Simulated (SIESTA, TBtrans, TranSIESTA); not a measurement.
**Green-function transport: Ag(111) with the stacking steps - - -**

Aim: how much does the transmission of Ag(111) with the stacking steps - - - hang on the level of theory, and what does each level cost? The current runs along the third cell vector; the first and last atoms are layers of the leads.

Main program and level: SIESTA 5.4.2, TranSIESTA 5.4.2 and TBtrans 5.4.2; PBE, numerical atomic orbitals (DZP), PseudoDojo norm-conserving files converted to PSML; other levels are named step by step, in the first sound run; inputs show where later runs differ.

This is a report of a sequence of runs, with most program output left out.

### 1. Set-up

The cell holds 15 atoms: 15 Ag. Cell: a = 2.934 Å, b = 2.934 Å, c = 35.940 Å, α = 90.0°, β = 90.0°, γ = 60.0°. Regions: left electrode layer, 3 atoms (3 Ag); scattering region, 9 atoms (9 Ag); right electrode layer, 3 atoms (3 Ag). The structure's axis is c.

Coordinates:

```cif
data_structure
_symmetry_space_group_name_H-M 'P 1'
_symmetry_Int_Tables_number 1
_cell_length_a 2.9345
_cell_length_b 2.9345
_cell_length_c 35.9401
_cell_angle_alpha 90.000
_cell_angle_beta 90.000
_cell_angle_gamma 60.000
_cell_volume 268.03
loop_
_atom_site_label
_atom_site_type_symbol
_atom_site_fract_x
_atom_site_fract_y
_atom_site_fract_z
_atom_site_occupancy
Ag1 Ag 0.00000 0.00000 0.03333 1
Ag2 Ag 0.33333 0.33333 0.10000 1
Ag3 Ag 0.66667 0.66667 0.16667 1
Ag4 Ag 0.00000 0.00000 0.23333 1
Ag5 Ag 0.33333 0.33333 0.30000 1
Ag6 Ag 0.66667 0.66667 0.36667 1
Ag7 Ag 0.33333 0.33333 0.43333 1
Ag8 Ag 0.00000 0.00000 0.50000 1
Ag9 Ag 0.66667 0.66667 0.56667 1
Ag10 Ag 0.00000 0.00000 0.63333 1
Ag11 Ag 0.33333 0.33333 0.70000 1
Ag12 Ag 0.66667 0.66667 0.76667 1
Ag13 Ag 0.00000 0.00000 0.83333 1
Ag14 Ag 0.33333 0.33333 0.90000 1
Ag15 Ag 0.66667 0.66667 0.96667 1
```

### 2. Bulk run of the lead

First the electrode alone: a periodic run of one principal layer, saved for the self-energies. Its Fermi level is the reference for all that follows.

Contents of ELEC.fdf:

```
SystemLabel ELEC
NumberOfAtoms 3
NumberOfSpecies 1
%block ChemicalSpeciesLabel
  1 47 Ag
%endblock ChemicalSpeciesLabel
LatticeConstant 1.0 Ang
%block LatticeVectors
  2.934493 0.000000 0.000000
  1.467247 2.541346 0.000000
  0.000000 0.000000 7.188011
%endblock LatticeVectors
AtomicCoordinatesFormat Ang
%block AtomicCoordinatesAndAtomicSpecies
  0.000000 0.000000 1.198002 1
  1.467247 0.847115 3.594005 1
  2.934493 1.694230 5.990009 1
%endblock AtomicCoordinatesAndAtomicSpecies
XC.Functional GGA
XC.Authors PBE
PAO.BasisSize DZP
PAO.EnergyShift 0.01 Ry
PAO.SplitNorm 0.15
Mesh.Cutoff 300 Ry
ElectronicTemperature 300 K
Spin non-polarized
MaxSCFIterations 200
SCF.MustConverge true
SCF.DM.Tolerance 0.0001
SCF.H.Tolerance 0.001 eV
SCF.Mixer.Method Pulay
SCF.Mixer.Weight 0.05
SCF.Mixer.History 10
WriteMullikenPop 1
%block kgrid.MonkhorstPack
  10 0 0 0.0
  0 10 0 0.0
  0 0 14 0.0
%endblock kgrid.MonkhorstPack
Diag.ParallelOverK true
TS.HS.Save true
TS.DE.Save true
```

The run is started by

```
$ OMP_NUM_THREADS=1 mpirun -n 4 siesta ELEC.fdf > dzp.lead.out
```

Run time: 12 s. Hardware: 4 MPI ranks of Arm Neoverse V1, shared host; peak memory 0.65 GiB.

This step gave:

```
free energy                                    : -12651.3968 eV
Fermi energy                                   : -2.131 eV
orbitals                                       : 57
largest coupling past the next principal layer : 0 eV
```

SIESTA lists orbital radii in bohr. The longest on the lead's atoms, 6.90 bohr, is 3.65 Å, so two such orbitals overlap up to 7.30 Å; the nearest atoms of layers two apart are 9.73 Å apart. The projectors of the pseudopotentials let the Hamiltonian reach a little farther than the overlap.

A principal layer may touch only the next one. The stored Hamiltonian has no element past the next layer.

### 3. The junction at zero bias, case PBE, DZP

This step: PBE, numerical atomic orbitals (DZP), PseudoDojo norm-conserving files converted to PSML; open system by non-equilibrium Green functions (TranSIESTA 5.4.2).

The scattering region is made self-consistent with the leads attached; the density comes from a contour in the complex plane, and the charge is free to flow in or out.

Contents of DEV.fdf:

```
SystemLabel DEV
NumberOfAtoms 15
NumberOfSpecies 1
%block ChemicalSpeciesLabel
  1 47 Ag
%endblock ChemicalSpeciesLabel
LatticeConstant 1.0 Ang
%block LatticeVectors
  2.934493 0.000000 0.000000
  1.467247 2.541346 0.000000
  0.000000 0.000000 35.940054
%endblock LatticeVectors
AtomicCoordinatesFormat Ang
%block AtomicCoordinatesAndAtomicSpecies
  0.000000 0.000000 1.198002 1
  1.467247 0.847115 3.594005 1
  2.934493 1.694230 5.990009 1
  0.000000 0.000000 8.386013 1
  1.467247 0.847115 10.782016 1
  2.934493 1.694230 13.178020 1
  1.467247 0.847115 15.574024 1
  0.000000 0.000000 17.970027 1
  2.934493 1.694230 20.366031 1
  0.000000 0.000000 22.762034 1
  1.467247 0.847115 25.158038 1
  2.934493 1.694230 27.554042 1
  0.000000 0.000000 29.950045 1
  1.467247 0.847115 32.346049 1
  2.934493 1.694230 34.742052 1
%endblock AtomicCoordinatesAndAtomicSpecies
XC.Functional GGA
XC.Authors PBE
PAO.BasisSize DZP
PAO.EnergyShift 0.01 Ry
PAO.SplitNorm 0.15
Mesh.Cutoff 300 Ry
ElectronicTemperature 300 K
Spin non-polarized
MaxSCFIterations 200
SCF.MustConverge true
SCF.DM.Tolerance 0.002
SCF.H.Tolerance 0.03 eV
TS.SCF.DM.Tolerance 0.0001
TS.SCF.H.Tolerance 2.205e-04 Ry
SCF.Mixer.Method Pulay
SCF.Mixer.Weight 0.05
SCF.Mixer.History 10
WriteMullikenPop 1
%block kgrid.MonkhorstPack
  10 0 0 0.0
  0 10 0 0.0
  0 0 2 0.0
%endblock kgrid.MonkhorstPack
%block TS.Elecs
  Left
  Right
%endblock TS.Elecs
%block TS.Elec.Left
  HS ELEC.TSHS
  DM-init bulk
  chemical-potential Left
  semi-inf-direction -A3
  electrode-position 1
  bulk true
  Eta 0.0001 eV
  Out-of-core true
  tbt.Out-of-core false
%endblock TS.Elec.Left
%block TS.Elec.Right
  HS ELEC.TSHS
  DM-init bulk
  chemical-potential Right
  semi-inf-direction +A3
  electrode-position end -1
  bulk true
  Eta 0.0001 eV
  Out-of-core true
  tbt.Out-of-core false
%endblock TS.Elec.Right
%block TS.ChemPots
  Left
  Right
%endblock TS.ChemPots
%block TS.ChemPot.Left
  mu V/2
  contour.eq
    begin
      C-Left
      T-Left
    end
%endblock TS.ChemPot.Left
%block TS.Contour.C-Left
  part circle
  from -110.0 eV + V/2 to -10 kT + V/2
  points 40
  method g-legendre
%endblock TS.Contour.C-Left
%block TS.Contour.T-Left
  part tail
  from prev to inf
  points 10
  method g-fermi
%endblock TS.Contour.T-Left
%block TS.ChemPot.Right
  mu -V/2
  contour.eq
    begin
      C-Right
      T-Right
    end
%endblock TS.ChemPot.Right
%block TS.Contour.C-Right
  part circle
  from -110.0 eV - V/2 to -10 kT - V/2
  points 40
  method g-legendre
%endblock TS.Contour.C-Right
%block TS.Contour.T-Right
  part tail
  from prev to inf
  points 10
  method g-fermi
%endblock TS.Contour.T-Right
TS.Elecs.Neglect.Principal true
TS.Contours.Eq.Pole 2.5 eV
%block TS.Contours.nEq
  neq
%endblock TS.Contours.nEq
%block TS.Contour.nEq.neq
  part line
  from -|V|/2 - 5 kT to |V|/2 + 5 kT
  delta 0.02 eV
  method mid-rule
%endblock TS.Contour.nEq.neq
Diag.ParallelOverK true
SaveElectrostaticPotential true
DM.UseSaveDM true
SolutionMethod transiesta
TS.Voltage 0 eV
TS.SCF.dQ.Converge false
TS.Contours.nEq.Eta 0.005 eV
```

The run is started by

```
$ OMP_NUM_THREADS=1 mpirun -n 4 siesta DEV.fdf > dzp.scf0.out
```

Run time: 2.2 min. Hardware: 4 MPI ranks; peak memory 0.88 GiB.

Numbers from this step:

| Property | Result |
| --- | --- |
| orbitals | 285 |
| excess charge of the open region | 0.00128 e |

The open region is not held to a fixed charge; it ends 0.0013 electron over neutrality, which is small.

### 4. T(E) at 0 V, case PBE, DZP

This step: PBE, numerical atomic orbitals (DZP), PseudoDojo norm-conserving files converted to PSML; open system by non-equilibrium Green functions (TBtrans 5.4.2).

With the Hamiltonian fixed, the transmission follows on an energy grid along the real axis; no further self-consistency is needed.

Contents of TBT.fdf:

```
TS.Voltage 0 eV
%block TBT.k
  18 0 0 0.0
  0 18 0 0.0
  0 0 1 0.0
%endblock TBT.k
%block TBT.Contour.line
  from -1.02 eV to 1.02 eV
  delta 0.04 eV
  method mid-rule
%endblock TBT.Contour.line
TBT.T.Bulk true
TBT.DOS.Gf true
TBT.T.Eig 0
TBT.Elecs.Eta 0.0001 eV
%include DEV.fdf
```

The run is started by

```
$ OMP_NUM_THREADS=1 mpirun -n 4 tbtrans TBT.fdf > dzp.tbt0.out
```

Run time: 51 s. Hardware: 4 MPI ranks; peak memory 0.18 GiB.

This step gave:

| Item | Value |
| --- | --- |
| transmission at the Fermi level | 0.8023 |
| open channels of the lead | 0.8053 |
| conductance | 0.8073 G₀ |
| conductance per area | 8.39e14 S/m² |

One spin. The transmission by energy, zero at the Fermi level:

```
energy (eV)  transmission
     -1.000         0.649
     -0.960         0.651
     -0.880         0.659
     -0.840         0.663
     -0.800         0.667
     -0.720         0.669
     -0.680         0.668
     -0.640         0.668
     -0.560         0.667
     -0.520         0.701
     -0.440         0.741
     -0.400         0.752
     -0.360         0.768
     -0.280         0.783
     -0.240         0.786
     -0.200         0.795
     -0.120         0.813
     -0.080         0.817
     -0.040         0.819
      0.000         0.802
      0.040         0.802
      0.080         0.802
      0.120         0.801
      0.200         0.799
      0.240         0.798
      0.280         0.798
      0.360         0.798
      0.400         0.796
      0.440         0.783
      0.520         0.794
      0.560         0.799
      0.640         0.836
      0.680         0.855
      0.720         0.875
      0.800         0.877
      0.840         0.878
      0.880         0.878
      0.960         0.879
      1.000         0.879
```

At the mean Fermi level; k in fractions of b1, b2. Transmission by k, the first 40 of 164 rows:

```
      k1         k2    weight         t
 -0.4444   2.16e-17  0.006173    0.9869
 -0.3889   2.33e-17  0.006173    0.9999
 -0.3333   1.79e-17  0.006173    0.9998
 -0.2778   2.32e-17  0.006173    0.9998
 -0.2222   1.08e-17  0.006173    0.9999
 -0.1667   8.97e-18  0.006173    0.9999
 -0.1111   5.39e-18  0.006173    0.9999
-0.05556   2.70e-18  0.006173   2.42e-6
       0          0  0.003086   1.27e-9
     0.5  -1.28e-17  0.003086    0.8392
 -0.4444    0.05556  0.006173     0.977
 -0.3889    0.05556  0.006173    0.9999
 -0.3333    0.05556  0.006173    0.9999
 -0.2778    0.05556  0.006173    0.9997
 -0.2222    0.05556  0.006173    0.9998
 -0.1667    0.05556  0.006173    0.9999
 -0.1111    0.05556  0.006173    0.9999
-0.05556    0.05556  0.006173    0.9996
       0    0.05556  0.006173   2.42e-6
 0.05556    0.05556  0.006173   2.42e-6
  0.1111    0.05556  0.006173    0.9996
  0.1667    0.05556  0.006173    0.9999
  0.2222    0.05556  0.006173    0.9999
  0.2778    0.05556  0.006173    0.9998
  0.3333    0.05556  0.006173    0.9997
  0.3889    0.05556  0.006173    0.9999
  0.4444    0.05556  0.006173    0.9999
     0.5    0.05556  0.006173     0.977
 -0.4444     0.1111  0.006173  3.88e-14
 -0.3889     0.1111  0.006173    0.9884
 -0.3333     0.1111  0.006173    0.9999
 -0.2778     0.1111  0.006173    0.9995
 -0.2222     0.1111  0.006173    0.9994
 -0.1667     0.1111  0.006173    0.9998
 -0.1111     0.1111  0.006173    0.9999
-0.05556     0.1111  0.006173    0.9999
       0     0.1111  0.006173    0.9999
 0.05556     0.1111  0.006173    0.9996
  0.1111     0.1111  0.006173    0.9999
  0.1667     0.1111  0.006173    0.9999
```

Mulliken DOS an atom, one spin over height of the atomic layer and energy from the Fermi level.

Values in states/eV, 22 rows by 9 columns, each cell a mean:
```
0.127 0.135 0.131 0.133 0.133 0.131 0.134 0.133 0.128
0.133 0.142 0.139 0.140 0.139 0.138 0.141 0.141 0.133
0.144 0.154 0.155 0.156 0.157 0.156 0.154 0.154 0.144
0.180 0.190 0.197 0.192 0.192 0.198 0.191 0.194 0.182
0.136 0.144 0.149 0.147 0.147 0.149 0.144 0.144 0.136
0.111 0.118 0.117 0.113 0.113 0.117 0.117 0.117 0.113
0.110 0.117 0.112 0.110 0.110 0.111 0.115 0.115 0.113
0.104 0.112 0.107 0.108 0.109 0.106 0.111 0.109 0.103
0.107 0.114 0.108 0.112 0.112 0.108 0.113 0.112 0.104
0.110 0.117 0.113 0.118 0.118 0.113 0.116 0.117 0.107
0.114 0.121 0.121 0.127 0.127 0.121 0.120 0.121 0.112
0.123 0.133 0.139 0.141 0.141 0.140 0.132 0.132 0.121
0.132 0.144 0.153 0.147 0.147 0.153 0.144 0.144 0.131
0.145 0.154 0.158 0.148 0.147 0.157 0.153 0.159 0.150
0.146 0.159 0.164 0.156 0.156 0.164 0.159 0.160 0.148
0.150 0.159 0.163 0.156 0.157 0.165 0.160 0.162 0.151
0.143 0.152 0.157 0.154 0.154 0.158 0.153 0.156 0.141
0.084 0.087 0.086 0.089 0.088 0.086 0.087 0.089 0.083
0.086 0.091 0.091 0.094 0.094 0.091 0.090 0.091 0.086
0.090 0.097 0.099 0.099 0.100 0.099 0.097 0.095 0.089
0.098 0.104 0.104 0.101 0.101 0.104 0.104 0.105 0.096
0.103 0.106 0.102 0.101 0.101 0.102 0.105 0.110 0.102
```
Columns: height of the atomic layer (Å) from 8.39 to 27.6; rows upwards: energy from the Fermi level (eV) from -1 to 1.

One spin. Open channels of the lead against energy, zero at the Fermi level:

energy (eV), open channels of the lead and a bar from the least value:
```
   -1.000      0.670 
   -0.920      0.670 
   -0.880      0.670 
   -0.800      0.670 
   -0.720      0.670 
   -0.640      0.670 
   -0.600      0.670 
   -0.520      0.707 #####
   -0.440      0.744 ###########
   -0.360      0.781 ################
   -0.320      0.818 #####################
   -0.240      0.824 ######################
   -0.160      0.824 ######################
   -0.120      0.824 ######################
   -0.040      0.824 ######################
    0.000      0.805 ###################
    0.040      0.805 ###################
    0.120      0.805 ###################
    0.160      0.805 ###################
    0.240      0.805 ###################
    0.320      0.805 ###################
    0.360      0.805 ###################
    0.440      0.805 ###################
    0.520      0.805 ###################
    0.600      0.805 ###################
    0.640      0.842 #########################
    0.720      0.879 ##############################
    0.800      0.879 ##############################
    0.880      0.879 ##############################
    0.920      0.879 ##############################
    1.000      0.879 ##############################
```

One spin; device region. The density of states, device by energy, zero at the Fermi level; read off at these points:

energy (eV), density of states, device (states/eV) and a bar from the least value:
```
   -1.000       0.92 ####
   -0.960       0.94 #####
   -0.880       0.92 ####
   -0.840       0.90 ####
   -0.800       0.87 ###
   -0.720       0.82 ##
   -0.680       0.81 #
   -0.640       0.79 #
   -0.560       0.77 
   -0.520       1.37 #################
   -0.480       1.64 ########################
   -0.440       1.31 ###############
   -0.400       1.51 #####################
   -0.360       1.45 ###################
   -0.280       1.39 #################
   -0.240       1.37 #################
   -0.200       1.36 ################
   -0.120       1.27 ##############
   -0.080       1.23 #############
   -0.040       1.22 #############
    0.000       1.12 ##########
    0.040       1.09 #########
    0.080       1.06 ########
    0.120       1.04 ########
    0.200       1.00 #######
    0.240       0.99 ######
    0.280       0.98 ######
    0.360       0.97 ######
    0.400       1.03 #######
    0.440       1.01 #######
    0.520       1.04 ########
    0.560       1.02 #######
    0.640       1.60 #######################
    0.680       1.85 ##############################
    0.720       1.63 ########################
    0.800       1.34 ################
    0.840       1.29 ##############
    0.880       1.24 #############
    0.960       1.19 ############
    1.000       1.17 ###########
```

The conductance is 0.807 G0. By hand: With G0 = 2e²/h = 77.48 µS, G = 0.807 × 77.48 µS = 62.5 µS, a resistance of 16.0 kΩ a cell. Per area that is a resistance of 0.00119 Ω µm².

### 5. The junction at zero bias, case basis SZP

This step: PBE, numerical atomic orbitals (SZP), PseudoDojo norm-conserving files converted to PSML; open system by non-equilibrium Green functions (TranSIESTA 5.4.2).

Changed here: basis SZP. A smaller basis is cheaper as a rule and a larger one more complete; the conductance shows what that is worth. The electrode was run again at this level first.

DEV.fdf, as its differences from that of step 3:

```diff
@@ -32,3 +32,3 @@
 XC.Authors PBE
-PAO.BasisSize DZP
+PAO.BasisSize SZP
 PAO.EnergyShift 0.01 Ry
```

The run is started by

```
$ OMP_NUM_THREADS=1 mpirun -n 4 siesta DEV.fdf > szp.scf0.out
```

The job ended after 59 s (4 MPI ranks; peak memory 0.81 GiB).

The open region is not held to a fixed charge; it ends 7.5e-4 electron over neutrality, which is small.

### 6. Transmission at zero bias, case basis SZP

This step: PBE, numerical atomic orbitals (SZP), PseudoDojo norm-conserving files converted to PSML; open system by non-equilibrium Green functions (TBtrans 5.4.2).

TBT.fdf is that of step 4.

The run is started by

```
$ OMP_NUM_THREADS=1 mpirun -n 4 tbtrans TBT.fdf > szp.tbt0.out
```

Wall time 21 s (4 MPI ranks); peak memory 0.18 GiB.

One spin. The transmission by energy, zero at the Fermi level:

```
energy (eV)  transmission
     -1.000         0.649
     -0.920         0.653
     -0.880         0.658
     -0.800         0.667
     -0.720         0.669
     -0.640         0.668
     -0.600         0.668
     -0.520         0.717
     -0.440         0.741
     -0.360         0.772
     -0.320         0.778
     -0.240         0.784
     -0.160         0.800
     -0.120         0.809
     -0.040         0.818
      0.000         0.820
      0.040         0.802
      0.120         0.802
      0.160         0.802
      0.240         0.800
      0.320         0.800
      0.360         0.800
      0.440         0.797
      0.520         0.792
      0.600         0.820
      0.640         0.840
      0.720         0.877
      0.800         0.878
      0.880         0.879
      0.920         0.879
      1.000         0.879
```

The conductance is 0.813 G0, 0.72 % over that of the case PBE, DZP. Per area that is a resistance of 0.00118 Ω µm².

### 7. Self-consistent junction, 0 V, case energy shift 0.02 Ry

This step: PBE, numerical atomic orbitals (DZP), PseudoDojo norm-conserving files converted to PSML; open system by non-equilibrium Green functions (TranSIESTA 5.4.2).

Changed here: energy shift 0.02 Ry. The energy shift sets how far the orbitals reach: a smaller one gives longer tails, which matter for tunnelling. The electrode was run again at this level first.

DEV.fdf, as its differences from that of step 5:

```diff
@@ -32,4 +32,4 @@
 XC.Authors PBE
-PAO.BasisSize SZP
-PAO.EnergyShift 0.01 Ry
+PAO.BasisSize DZP
+PAO.EnergyShift 0.02 Ry
 PAO.SplitNorm 0.15
```

The run is started by

```
$ OMP_NUM_THREADS=1 mpirun -n 4 siesta DEV.fdf > short.scf0.out
```

Elapsed: 1.8 min, on 4 MPI ranks; peak memory 0.82 GiB.

The open region is not held to a fixed charge; it ends 0.0019 electron over neutrality, which is small.

### 8. T(E) at 0 V, case energy shift 0.02 Ry

This step: PBE, numerical atomic orbitals (DZP), PseudoDojo norm-conserving files converted to PSML; open system by non-equilibrium Green functions (TBtrans 5.4.2).

TBT.fdf is that of step 6.

The run is started by

```
$ OMP_NUM_THREADS=1 mpirun -n 4 tbtrans TBT.fdf > short.tbt0.out
```

The job ended after 50 s (4 MPI ranks; peak memory 0.19 GiB).

One spin. The transmission by energy, zero at the Fermi level:

energy (eV), transmission and a bar from the least value:
```
   -1.000      0.649 
   -0.920      0.655 #
   -0.800      0.666 ##
   -0.720      0.668 ##
   -0.600      0.667 ##
   -0.520      0.687 #####
   -0.440      0.738 ############
   -0.320      0.774 ################
   -0.240      0.790 ##################
   -0.160      0.807 #####################
   -0.080      0.818 ######################
   -0.040      0.802 ####################
    0.000      0.802 ####################
    0.040      0.801 ####################
    0.160      0.797 ###################
    0.240      0.795 ###################
    0.320      0.795 ###################
    0.440      0.782 #################
    0.520      0.794 ###################
    0.600      0.801 ####################
    0.720      0.873 #############################
    0.800      0.876 ##############################
    0.920      0.878 ##############################
    1.000      0.878 ##############################
```

The conductance is 0.803 G0, 0.55 % under that of the case PBE, DZP. Per area that is a resistance of 0.00120 Ω µm².

### 9. Self-consistent junction, 0 V, case basis TZP, energy shift 0.002 Ry

This step: PBE, numerical atomic orbitals (TZP), PseudoDojo norm-conserving files converted to PSML; open system by non-equilibrium Green functions (TranSIESTA 5.4.2).

Changed here: basis TZP, energy shift 0.002 Ry. A smaller basis is cheaper as a rule and a larger one more complete; the conductance shows what that is worth. The electrode was run again at this level first.

DEV.fdf, as its differences from that of step 7:

```diff
@@ -32,4 +32,4 @@
 XC.Authors PBE
-PAO.BasisSize DZP
-PAO.EnergyShift 0.02 Ry
+PAO.BasisSize TZP
+PAO.EnergyShift 0.002 Ry
 PAO.SplitNorm 0.15
@@ -93,3 +93,3 @@
   part circle
-  from -110.0 eV + V/2 to -10 kT + V/2
+  from -120.0 eV + V/2 to -10 kT + V/2
   points 40
@@ -113,3 +113,3 @@
   part circle
-  from -110.0 eV - V/2 to -10 kT - V/2
+  from -120.0 eV - V/2 to -10 kT - V/2
   points 40
```

The run is started by

```
$ OMP_NUM_THREADS=1 mpirun -n 4 siesta DEV.fdf > long.scf0.out
```

Run time: 14 min. Hardware: 4 MPI ranks; peak memory 1.2 GiB.

The open region is not held to a fixed charge; it ends 0.0022 electron over neutrality, which is small.

(Part 1 of 2 ends here.)

[Logs are printed without paths, hosts, clocks, repeated set-up lines and the standing remarks that a program may print on its own settings, such as how far it seeks lower states.]

[Hosts, paths, dates, database ids (printed as entryN), source tags and the programs' standing remarks are cut or masked in the printed files.]
